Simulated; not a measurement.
# Simulated STM of Pd(311)

Aim: Tersoff-Hamann images and vacuum spectra of Pd(311).

Program: an electronic-structure code. Level of theory: plane-wave DFT, PBE-D3(BJ), built-in PAW, in the first sound run; inputs show where later runs differ. Results are calculated unless marked as measured.

This is a report of a sequence of runs, with most program output left out.

## 1. Set-up

The cell holds 8 atoms: 8 Pd. Its edges and angles: a = 2.751 Å, b = 4.764 Å, c = 25.210 Å, α = 90.0°, β = 90.0°, γ = 106.8°. Vacuum lies along c.

As a file:

```cif
data_structure
_symmetry_space_group_name_H-M 'P 1'
_symmetry_Int_Tables_number 1
_cell_length_a 2.7506
_cell_length_b 4.7643
_cell_length_c 25.2102
_cell_angle_alpha 90.000
_cell_angle_beta 90.000
_cell_angle_gamma 106.779
_cell_volume 316.31
loop_
_atom_site_label
_atom_site_type_symbol
_atom_site_fract_x
_atom_site_fract_y
_atom_site_fract_z
_atom_site_occupancy
Pd1 Pd 0.81818 0.63636 0.33717 1
Pd2 Pd 0.09091 0.18182 0.38369 1
Pd3 Pd 0.36364 0.72727 0.43021 1
Pd4 Pd 0.63636 0.27273 0.47674 1
Pd5 Pd 0.90909 0.81818 0.52326 1
Pd6 Pd 0.18182 0.36364 0.56979 1
Pd7 Pd 0.45455 0.90909 0.61631 1
Pd8 Pd 0.72727 0.45455 0.66283 1
```

## 2. Relaxation

The structure is relaxed first, because levels and dipoles at a surface follow the positions of the outer atoms.

Input file input.yaml:

```yaml
crystal:
  lattice:
    - [2.75064538, 0.0, 0.0]
    - [-1.37532269, 4.56142933, 0.0]
    - [0.0, 0.0, 25.2101539129]
  atoms:
    - { symbol: Pd, position: [0.81818182, 0.63636364, 0.3371657321] }
    - { symbol: Pd, position: [0.09090909, 0.18181818, 0.3836898086] }
    - { symbol: Pd, position: [0.36363636, 0.72727273, 0.4302138852] }
    - { symbol: Pd, position: [0.63636364, 0.27272727, 0.4767379617] }
    - { symbol: Pd, position: [0.90909091, 0.81818182, 0.5232620383] }
    - { symbol: Pd, position: [0.18181818, 0.36363636, 0.5697861148] }
    - { symbol: Pd, position: [0.45454545, 0.90909091, 0.6163101914] }
    - { symbol: Pd, position: [0.72727273, 0.45454545, 0.6628342679] }
kpoints:
  mp_grid: { grid: [10, 6, 1] }
hamiltonian:
  xc: pbe
  dispersion: d3bj
scf:
  occupations: { method: fermi_dirac, width: 0.1 }
  convergence: { dr2_threshold: 1.0e-08 }
efield:
  axis: 3
  dipole_correction: true
  ramp_position: 0.97
  ramp_width: 0.06
relax:
  f_tol: 0.015
  max_steps: 90
  constraints: [{ sites: [0, 1] }]
output:
  write_potential: true
  write_density: true
  volumetric_format: npy
```

Started as:

```bash
> dft run input.yaml --threads 4 --pin off --max-ram 6144MiB --backend cpu --events-out ev --progress --plain --runs-dir out
```

Elapsed: 51 s, on 4 threads of Intel Xeon Platinum 8488C (Sapphire Rapids), shared host; peak memory 1.3 GiB; 3.3 min of CPU time.

The steps of the relaxation:

| step | energy less that of the first step (eV) | largest force component (eV/Å) |
| --- | --- | --- |
| 1 | 0.0000 | 0.4297 |
| 2 | -0.0234 | 0.1350 |
| 3 | -0.0248 | 0.0132 |

The atoms that moved most (Å):

| atom | dx | dy | dz | length |
| --- | --- | --- | --- | --- |
| Pd7 | 0.001 | 0.029 | 0.095 | 0.099 |
| Pd5 | 0.001 | 0.010 | 0.027 | 0.028 |
| Pd4 | 0.000 | 0.010 | 0.023 | 0.025 |
| Pd8 | 0.002 | 0.001 | -0.020 | 0.020 |
| Pd6 | 0.002 | 0.006 | 0.013 | 0.015 |
| Pd3 | 0.000 | 0.008 | 0.008 | 0.012 |

Numbers from this step:

| Property | Result |
| --- | --- |
| energy at zero smearing | -55784.2984 eV |
| work function, upper face | 4.883 eV |
| work function, lower face | 4.838 eV |
| dipole along the normal | -0.003084 e·Å |
| step between the vacuum levels | 0.04448 eV |

The relaxation took 3 steps and lowered the energy by 0.025 eV; the largest force on the free atoms ends at 0.013 eV/Å.

The work function of the upper face is 4.88 eV.

## 3. Band densities for the images

This step: plane-wave DFT, PBE-D3(BJ), built-in PAW; Tersoff-Hamann images.

In the Tersoff-Hamann model the current follows the density of the states between the Fermi level and the bias, at the tip's place. That density is a faint tail, so the mesh is dense, empty bands are added and converged tightly, and narrow windows give the spectrum.

Input file input.yaml:

```yaml
crystal:
  lattice:
    - [2.75064538, 0.0, 0.0]
    - [-1.37532269, 4.56142933, 0.0]
    - [0.0, 0.0, 25.2101539129]
  atoms:
    - { symbol: Pd, position: [0.81818182, 0.63636364, 0.3371657321] }
    - { symbol: Pd, position: [0.09090909, 0.18181818, 0.3836898086] }
    - { symbol: Pd, position: [0.364507247, 0.7291127398, 0.4305272024] }
    - { symbol: Pd, position: [0.637377066, 0.2748832467, 0.477661181] }
    - { symbol: Pd, position: [0.9105802252, 0.8203218271, 0.5243223298] }
    - { symbol: Pd, position: [0.1830882686, 0.3650477258, 0.5703214366] }
    - { symbol: Pd, position: [0.4579457879, 0.9153504016, 0.6200707742] }
    - { symbol: Pd, position: [0.7279505316, 0.4546564139, 0.662032273] }
kpoints:
  mp_grid: { grid: [22, 14, 1] }
hamiltonian:
  xc: pbe
  dispersion: d3bj
scf:
  occupations: { method: fermi_dirac, width: 0.05 }
  convergence: { dr2_threshold: 1.0e-09 }
  n_extra_bands: 18
efield:
  axis: 3
  dipole_correction: true
  ramp_position: 0.97
  ramp_width: 0.06
output:
  band_densities:
    - { e_range: [-0.2, 0] }
    - { e_range: [-0.7, 0] }
    - { e_range: [-1.5, 0] }
    - { e_range: [0, 0.2] }
    - { e_range: [0, 0.7] }
    - { e_range: [0, 1.5] }
    - { e_range: [-2.0, -1.8] }
    - { e_range: [-1.8, -1.6] }
    - { e_range: [-1.6, -1.4] }
    - { e_range: [-1.4, -1.2] }
    - { e_range: [-1.2, -1.0] }
    - { e_range: [-1.0, -0.8] }
    - { e_range: [-0.8, -0.6] }
    - { e_range: [-0.6, -0.4] }
    - { e_range: [-0.4, -0.2] }
    - { e_range: [0.2, 0.4] }
    - { e_range: [0.4, 0.6] }
    - { e_range: [0.6, 0.8] }
    - { e_range: [0.8, 1.0] }
    - { e_range: [1.0, 1.2] }
    - { e_range: [1.2, 1.4] }
    - { e_range: [1.4, 1.6] }
    - { e_range: [1.6, 1.8] }
    - { e_range: [1.8, 2.0] }
  band_residual_tolerance: 0.0001
  dos: { projected: true, e_range: [-5, 4] }
  write_potential: true
  write_density: true
  volumetric_format: npy
```

The job ended after 2.2 min (4 threads; peak memory 4.1 GiB).

This step gave:

```
energy at zero smearing        : -55784.2494 eV
work function, upper face      : 4.917 eV
work function, lower face      : 4.872 eV
dipole along the normal        : -0.003114 e·Å
decay constant at -0.2 V       : 1.222 Å⁻¹
decay constant at -0.7 V       : 1.260 Å⁻¹
decay constant at -1.5 V       : 1.279 Å⁻¹
decay constant at +0.2 V       : 1.197 Å⁻¹
decay constant at +0.7 V       : 1.103 Å⁻¹
decay constant at +1.5 V       : 1.075 Å⁻¹
step between the vacuum levels : 0.04491 eV
```

Tip height over the top atom over a1 and a2. Constant current at the density 1.131e-04 e/Å^3, sample bias +0.2 V.

Ten even steps from '0' (2.04 Å) to '9' (2.75 Å):
```
00000000000000000000
11111110000011111122
33333222222233333444
55554444444455555665
77666666666677777777
88777777777888888888
98888888888999999999
99888888899999999999
98888888999999999999
88888888889999999988
77777777788888888877
66666666667777766666
44444445555555555444
22222333333333333322
11111111111111111111
00000000000000000000
```
Columns: a1 from 0 to 0.95; rows upwards: a2 from 0 to 0.938.

Tip height over the top atom over a1 and a2. Constant current at the density 2.094e-05 e/Å^3, sample bias +0.7 V.

Values in Å, 12 rows by 16 columns, each cell a mean:
```
3.86 3.86 3.86 3.86 3.86 3.86 3.86 3.86 3.86 3.86 3.86 3.86 3.86 3.86 3.86 3.86
3.90 3.90 3.90 3.90 3.90 3.89 3.89 3.89 3.89 3.89 3.90 3.90 3.90 3.90 3.90 3.90
3.96 3.96 3.95 3.95 3.95 3.95 3.95 3.95 3.95 3.95 3.95 3.96 3.96 3.96 3.96 3.96
4.03 4.02 4.02 4.02 4.02 4.02 4.02 4.02 4.02 4.02 4.03 4.03 4.03 4.03 4.03 4.03
4.07 4.07 4.07 4.06 4.06 4.06 4.06 4.06 4.07 4.07 4.07 4.07 4.08 4.08 4.07 4.07
4.10 4.09 4.09 4.09 4.09 4.09 4.09 4.09 4.10 4.10 4.10 4.10 4.10 4.10 4.10 4.10
4.10 4.09 4.09 4.09 4.09 4.09 4.10 4.10 4.10 4.10 4.10 4.11 4.10 4.10 4.10 4.10
4.07 4.07 4.07 4.07 4.07 4.07 4.07 4.08 4.08 4.08 4.08 4.08 4.08 4.08 4.08 4.08
4.03 4.03 4.03 4.03 4.03 4.03 4.04 4.04 4.04 4.04 4.04 4.04 4.04 4.04 4.04 4.03
3.96 3.96 3.96 3.96 3.97 3.97 3.97 3.97 3.97 3.97 3.97 3.97 3.97 3.97 3.97 3.97
3.91 3.91 3.91 3.91 3.91 3.91 3.91 3.91 3.91 3.91 3.91 3.91 3.91 3.91 3.91 3.91
3.87 3.87 3.87 3.87 3.87 3.87 3.87 3.87 3.87 3.87 3.87 3.87 3.87 3.87 3.87 3.87
```
Columns: a1 from 0 to 0.95; rows upwards: a2 from 0 to 0.938.

Tip height over the top atom over a1 and a2. Constant current at the density 2.000e-04 e/Å^3, sample bias -0.2 V.

Ten even steps from '_' (1.84 Å) to '@' (2.80 Å):
```
________________________________________
::::........____________..........::::::
==--------::::::::::::::--------========
++++++++================++++++++********
####********++++++********##############
%%%%##################%%%%%%%%%%%%%%%%%%
@@%%%%%%%%####%%%%%%%%@@@@@@@@@@@@@@@@@@
@@@@%%%%%%%%%%%%%%@@@@@@@@@@@@@@@@@@@@@@
@@%%%%%%%%%%%%%%@@@@@@@@@@@@@@@@@@@@@@@@
%%%%%%%%%%%%%%%%%%@@@@@@@@@@@@@@@@@@@@%%
##############%%%%%%%%%%%%%%%%%%%%%%%%%%
**************########################**
++++==++++++++++++**************++++++++
--------------==================--------
............::::::::::::::::::::........
________________________________________
```
Columns: a1 from 0 to 0.95; rows upwards: a2 from 0 to 0.938.

Tip height over the top atom over a1 and a2. Constant current at the density 5.340e-06 e/Å^3, sample bias -0.2 V.

Ten even steps from '_' (3.75 Å) to '@' (4.16 Å):
```
________________________________________
..........__________________............
--::::::::::::::::::::::::::::::--------
================================++++++++
**********++++++++++********************
%%########################%%%%%%%%%%%%%%
%%%%%%%%%%%%%%%%%%%%%%%%@@@@@@@@@@@@@@@@
@@@@@@@@%%%%%%@@@@@@@@@@@@@@@@@@@@@@@@@@
@@@@@@@@@@@@@@@@@@@@@@@@@@@@@@@@@@@@@@@@
@@%%%%%%%%%%%%%%@@@@@@@@@@@@@@@@@@@@@@@@
%%##########%%%%%%%%%%%%%%%%%%%%%%%%%%%%
****************####################****
++++++++++++++++++++++++++++++++++++++++
----------------------------------------
........................................
________________________________________
```
Columns: a1 from 0 to 0.95; rows upwards: a2 from 0 to 0.938.

Density over a1 and a2. Constant height 4 Å over the top atom, sample bias +0.7 V.

Ten even steps from '_' (1.56 × 1e-5 e/Å³) to '@' (2.70 × 1e-5 e/Å³):
```
________________________________________
________________________________________
........................................
----------------------------------------
++++++++++++======++++++++++++++++++++++
######****************##################
%%%%%%%%%%%%%%%%%%%%%%%%%%%%%%%%%%%%%%%%
@@@@@@@@@@@@@@@@@@@@@@@@@@@@@@@@@@@@@@@@
@@@@@@@@@@@@@@@@@@@@@@@@@@@@@@@@@@@@@@@@
%%%%%%%%%%%%%%%%%%%%@@@@@@@@@@@@@@@@%%%%
########################################
++++++++++++++++++++++********++++++++++
------------------==============--------
::::::::::::::::::::::::::::::::::::::::
________________________________________
________________________________________
```
Columns: a1 from 0 to 0.95; rows upwards: a2 from 0 to 0.938.

Local density of states 4 A over the top atom against energy, zero at the Fermi level; values in e/(Å³ eV):

| energy (eV) | mean over the cell | over Pd (atom 8) |
| --- | --- | --- |
| -1.90 | 2.3e-6 | 3.2e-6 |
| -1.70 | 3.8e-6 | 4.8e-6 |
| -1.50 | 5.1e-6 | 6.2e-6 |
| -1.30 | 5.3e-6 | 6.7e-6 |
| -1.10 | 7.8e-6 | 1.0e-5 |
| -0.90 | 1.5e-5 | 1.9e-5 |
| -0.70 | 2.3e-5 | 3.4e-5 |
| -0.50 | 1.6e-5 | 2.2e-5 |
| -0.30 | 1.1e-5 | 1.6e-5 |
| -0.10 | 2.7e-5 | 4.1e-5 |
| 0.10 | 1.7e-5 | 2.3e-5 |
| 0.30 | 1.4e-5 | 1.8e-5 |
| 0.50 | 5.0e-5 | 6.2e-5 |
| 0.70 | 4.0e-5 | 5.3e-5 |
| 0.90 | 5.5e-5 | 6.9e-5 |
| 1.10 | 4.6e-5 | 6.0e-5 |
| 1.30 | 3.3e-5 | 4.2e-5 |
| 1.50 | 5.6e-5 | 7.0e-5 |
| 1.70 | 3.3e-5 | 4.3e-5 |
| 1.90 | 5.6e-5 | 7.1e-5 |

States from -1.5 to 0 eV. The planar mean of the window's density by height over the top atom:

| height over the top atom (Å) | planar mean of the window's density (e/Å³) |
| --- | --- |
| 1.50 | 0.0127 |
| 1.75 | 0.00673 |
| 2.00 | 0.00351 |
| 2.25 | 0.00185 |
| 2.50 | 9.8e-4 |
| 2.75 | 5.2e-4 |
| 3.00 | 2.7e-4 |
| 3.25 | 1.5e-4 |
| 3.50 | 7.7e-5 |
| 3.75 | 4.1e-5 |
| 4.00 | 2.1e-5 |
| 4.25 | 1.1e-5 |
| 4.50 | 5.9e-6 |
| 4.75 | 3.1e-6 |
| 5.00 | 1.6e-6 |
| 5.25 | 8.7e-7 |
| 5.50 | 4.6e-7 |
| 5.75 | 2.4e-7 |
| 6.00 | 1.3e-7 |
| 6.25 | 6.9e-8 |
| 6.50 | 3.7e-8 |
| 6.75 | 2.0e-8 |
| 7.00 | 1.1e-8 |

Projected DOS per atom over height of the atomic layer and energy from the Fermi level. Layers: Pd Pd Pd Pd Pd Pd Pd Pd from below.

Ten even steps from '0' (0.01 states/eV) to '9' (3.11 states/eV), each cell a mean:
```
00000000
00000000
00000000
00000000
00000000
00000000
00000000
00000000
00000000
55555555
87667677
97444579
85555557
86544567
86444468
76677667
67677576
46555565
25444543
25744653
14776842
02466510
```
Columns: height of the atomic layer (Å) from 8.5 to 16.7 (not evenly spaced); rows upwards: energy from the Fermi level (eV) from -4.97 to 3.92.

Band density in the ca plane at fractional y = 0.182, with atoms of Pd within 0.2 Å of it.

Ten steps, logarithmic in the rise over the least value, from '0' (0.00 Å⁻³) to '9' (0.29 Å⁻³), each cell a mean:
```
00000001358885224554213454211111110000000000
00000001235553146786311222221122210000000000
00000000112221258997410111222122210000000000
00000000112221258997410111222122210000000000
00000001235653146776311232221122210000000000
00000001368885224554113454211111110000000000
00000001369996201221013565310011100000000000
00000001369996201221013565310011100000000000
```
Columns run along c (16.0 Å, from fractional 0.23 to 0.86 of the cell), rows up along a (2.8 Å). Atoms in or near the plane, at fractional coordinates: Pd at (0.38, 0.09).

Band density in the ca plane at fractional y = 0.182, with atoms of Pd within 0.2 Å of it.

Ten steps, logarithmic in the rise over the least value, from '0' (0.00 × 1e-1 Å⁻³) to '9' (9.58 × 1e-1 Å⁻³), each cell a mean:
```
00000012367885224553112443211112110000000000
00000001235653136876311222221122211000000000
00000001122221147997410111222123321000000000
00000001122221147997410111222123321000000000
00000001245653136775311222221122211000000000
00000012368886213543112444211112110000000000
00000012479997411221013555311111110000000000
00000012479997411221013555310111110000000000
```
Columns run along c (16.0 Å, from fractional 0.23 to 0.86 of the cell), rows up along a (2.8 Å). Atoms in or near the plane, at fractional coordinates: Pd at (0.38, 0.09).

[end of part 1 of 2]

[Logs are printed without paths, hosts, clocks, repeated set-up lines and the standing remarks that a program may print on its own settings, such as how far it seeks lower states.]

[Hosts, paths, dates, database ids (printed as entryN), source tags and the programs' standing remarks are cut or masked in the printed files.]
